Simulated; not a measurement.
# Scatterers in a linear In chain, part 2 of 5

Wanted: T(E), conductance and thermopower of the chain with each of a few defects.

DFT PBEsol, plane waves, PAW; relaxation of a chain's period (the session's first sound run).

So far. Step 2 (Relaxing the period): The cell's length comes to 2.835 Å with no moment.

**3. The perfect wire**

This step: DFT PBEsol, plane waves, PAW; channels and complex bands of a perfect chain.

At the relaxed period the Bloch states of the perfect chain are found at each energy: those that move forward count the open channels, and those that decay describe how a disturbance dies away inside the wire itself. An energy step of 0.035 eV is under the 0.039 eV that the program asks for its thermal average at 300 K.

Input file input.yaml:

```yaml
crystal:
  lattice:
    - [7.5, 0.0, 0.0]
    - [0.0, 7.5, 0.0]
    - [0.0, 0.0, 2.8353379906]
  atoms:
    - { symbol: In, position: [0.5, 0.5, 0.0] }
kpoints:
  mp_grid: { grid: [1, 1, 29] }
scf:
  occupations: { method: fermi_dirac, width: 0.05 }
hamiltonian:
  xc: pbesol
output:
  transmission:
    e_range: [-2, 2]
    de: 0.035
    kmesh: [1, 1]
    reduced_basis: true
    leads: [[0, 0]]
```

The run is started by

```sh
> dft run input.yaml --threads 4 --pin off --max-ram 8192MiB --backend cpu --events-out ev --progress --plain --runs-dir out
```

Numbers of over 12 decimals in the logs are rounded to 6 here.

Log:

```text
[...]
Crystal: 1 atoms, lattice volume = 159.488 Å³
Basis set: ecut = 420 eV, 3145 PW (Γ)
Bands: 11, of which v1, the nominal top of the filled ones, is band 7 counted from 1 (6 counted from 0)
Symmetry: 16 space group operations
[...]
k-points: 15 of 29
[...]
SCF iter   1: F=—  HF=-5523.933955 eV  |F-HF|=—  |Δ(HF+E_count)|=         —  Δρ=1.62e-3  dr2=1.14e-2  ethr=1.77e-3  ⟨swp⟩=5.7  Hψ=1070  notcnv=0
[...]
SCF iter   6: F=-5523.930739 eV  HF=-5523.930739 eV  |F-HF|=6.81e-8  |Δ(HF+E_count)|=   3.11e-6  Δρ=7.81e-6  dr2=7.89e-8  ethr=7.69e-10  ⟨swp⟩=3.1  Hψ=769  notcnv=0
SCF 1 converged in 6 iterations: F = -5523.930739 eV  dr2 = 7.89e-8
[...]
transmission: 4 of 24 steps passed
transmission: 8 of 24 steps passed
[...]
transmission: 24 of 24 steps passed
SCF converged after 6 iterations
Free energy (F): -5523.930739 eV
[...]
Internal energy: -5523.912493 eV  (E = F + TS)
E sigma→0 (E₀):  -5523.921616 eV
Entropy (-TS):   -0.018246 eV (-18.246 meV/atom)
Fermi energy:    -1.223965 eV
[...]
--- Band table (eV; the first three rows and the last of 15) ---
  k-point 0: bands = [... 3 lower, -15.7354, -15.7354, -7.7256, -1.4175, -1.4175, 1.3442, 2.6366, 4.2124]
  k-point 1: bands = [... 3 lower, -15.7407, -15.7407, -7.7041, -1.3912, -1.3912, 1.3659, 2.6584, 4.2335]
  k-point 2: bands = [... 3 lower, -15.7563, -15.7563, -7.6394, -1.3129, -1.3129, 1.4308, 2.7237, 4.2970]
  k-point 14: bands = [... 3 lower, -15.9628, -15.5051, -3.0167, -2.2392, 2.5223, 2.5223, 5.2736, 5.2736]
--- Transmission ---
  basis      : 497 plane waves across, 4 finite elements along
  points     : 1, standing for a mesh of 1 x 1
  filling    : by the input's occupations and mesh, since the crystals that have channels conduct as metals do. If one of these is a semiconductor, that mesh has misplaced its level
  energies   : 115 from -2.000000 to 1.990000 eV about the Fermi level, 0.035000 eV apart; the leads are filled to 0.000000 eV, and channels, transmission and decay are at -0.005000 eV
  crystal 0  : In1, at the sites [0, 0], period 2.8353 Å: whole cells are its period
    offset         : up to 0.0000 Å between an atom of the period and one for which it stands
    filled         : 4.3 meV under the level at which it is neutral
    channels       : 3.000000e0 a spin
    conductance    : 4.1308e14 S/m² at 300 K; may be off by some 0.0 % by where its bands' edges are placed, 0.0 % from the distance to neutral
```

Run time: 6.5 s. Hardware: 4 threads of Arm Neoverse V2, shared host; peak memory 0.42 GiB; 22 s of CPU time.

Numbers from this step:

```yaml
energy_at_zero_smearing: -5523.9216 eV
channels_at_the_energy_nearest_the_fermi_level_one_spin: 3
conductance_of_the_lead_as_this_run_defines_it: 2.999 G₀
band_gap: 0 eV
```

Open channels of the lead, one spin against energy, zero at the Fermi level:

energy (eV), open channels of the lead, one spin and a bar:
```
    -2.00       1.00 ##########
    -1.90       1.00 ##########
    -1.79       1.00 ##########
    -1.69       1.00 ##########
    -1.58       1.00 ##########
    -1.48       0.00 
    -1.37       0.00 
    -1.23       1.00 ##########
    -1.12       1.00 ##########
    -1.02       1.00 ##########
    -0.92       1.00 ##########
    -0.81       1.00 ##########
    -0.70       1.00 ##########
    -0.60       1.00 ##########
    -0.49       1.00 ##########
    -0.39       1.00 ##########
    -0.28       1.00 ##########
    -0.18       3.00 ##############################
    -0.07       3.00 ##############################
    -0.01       3.00 ##############################
     0.07       3.00 ##############################
     0.17       3.00 ##############################
     0.28       3.00 ##############################
     0.38       3.00 ##############################
     0.48       3.00 ##############################
     0.59       3.00 ##############################
     0.69       3.00 ##############################
     0.80       3.00 ##############################
     0.91       3.00 ##############################
     1.01       3.00 ##############################
     1.11       3.00 ##############################
     1.22       3.00 ##############################
     1.36       3.00 ##############################
     1.47       3.00 ##############################
     1.57       3.00 ##############################
     1.68       3.00 ##############################
     1.78       3.00 ##############################
     1.89       3.00 ##############################
     1.99       3.00 ##############################
```

The slowest values at each energy, most degenerate partners merged, listed up to 1.5 1/Å. The Im kz of the slowest decaying states by energy, zero at the Fermi level:

```
energy (eV)  decay 1 (Å⁻¹)  decay 2 (Å⁻¹)  decay 3 (Å⁻¹)  decay 4 (Å⁻¹)
     -2.000          0.615           1.11           1.26           1.36
     -1.790          0.580           1.09           1.23           1.35
     -1.615          0.549           1.07           1.21           1.33
     -1.405         0.0115          0.509           1.04           1.19
     -1.195          0.464           1.01           1.17           1.30
     -0.985          0.414          0.982           1.14           1.28
     -0.810          0.367          0.957           1.12           1.26
     -0.600          0.299          0.927           1.10           1.25
     -0.390          0.208          0.895           1.07           1.23
     -0.215         0.0690          0.868           1.05           1.21
     -0.005          0.835           1.02           1.19           1.23
      0.205          0.800          0.991           1.17           1.21
      0.415          0.763          0.962           1.15           1.18
      0.590          0.732          0.938           1.13           1.16
      0.800          0.692          0.907           1.11           1.13
      1.010          0.649          0.875           1.09           1.11
      1.185          0.611          0.848           1.07           1.09
      1.395          0.563          0.814           1.05           1.06
      1.605          0.510          0.778           1.02           1.03
      1.815          0.451          0.741          0.997           1.00
```

By hand: the program gives 4.1308 × 10^14 S/m² over the cell's cross-section of 56.25 Å² = 5.625 × 10^-19 m², so one cell conducts 2.324 × 10^-4 S. Divided by G0 = 2e²/h = 7.748 × 10^-5 S this is 3.00 G0, a resistance of 4.30 kΩ.

At the computed energy nearest the Fermi level there are 3 channels a spin, and the thermal average gives 3.00 G₀.

(Part 2 of 5 ends here.)

[Logs are printed without paths, hosts, clocks, repeated set-up lines and the standing remarks that a program may print on its own settings, such as how far it seeks lower states.]

[Hosts, paths, dates, database ids (printed as entryN), source tags and the programs' standing remarks are cut or masked in the printed files.]
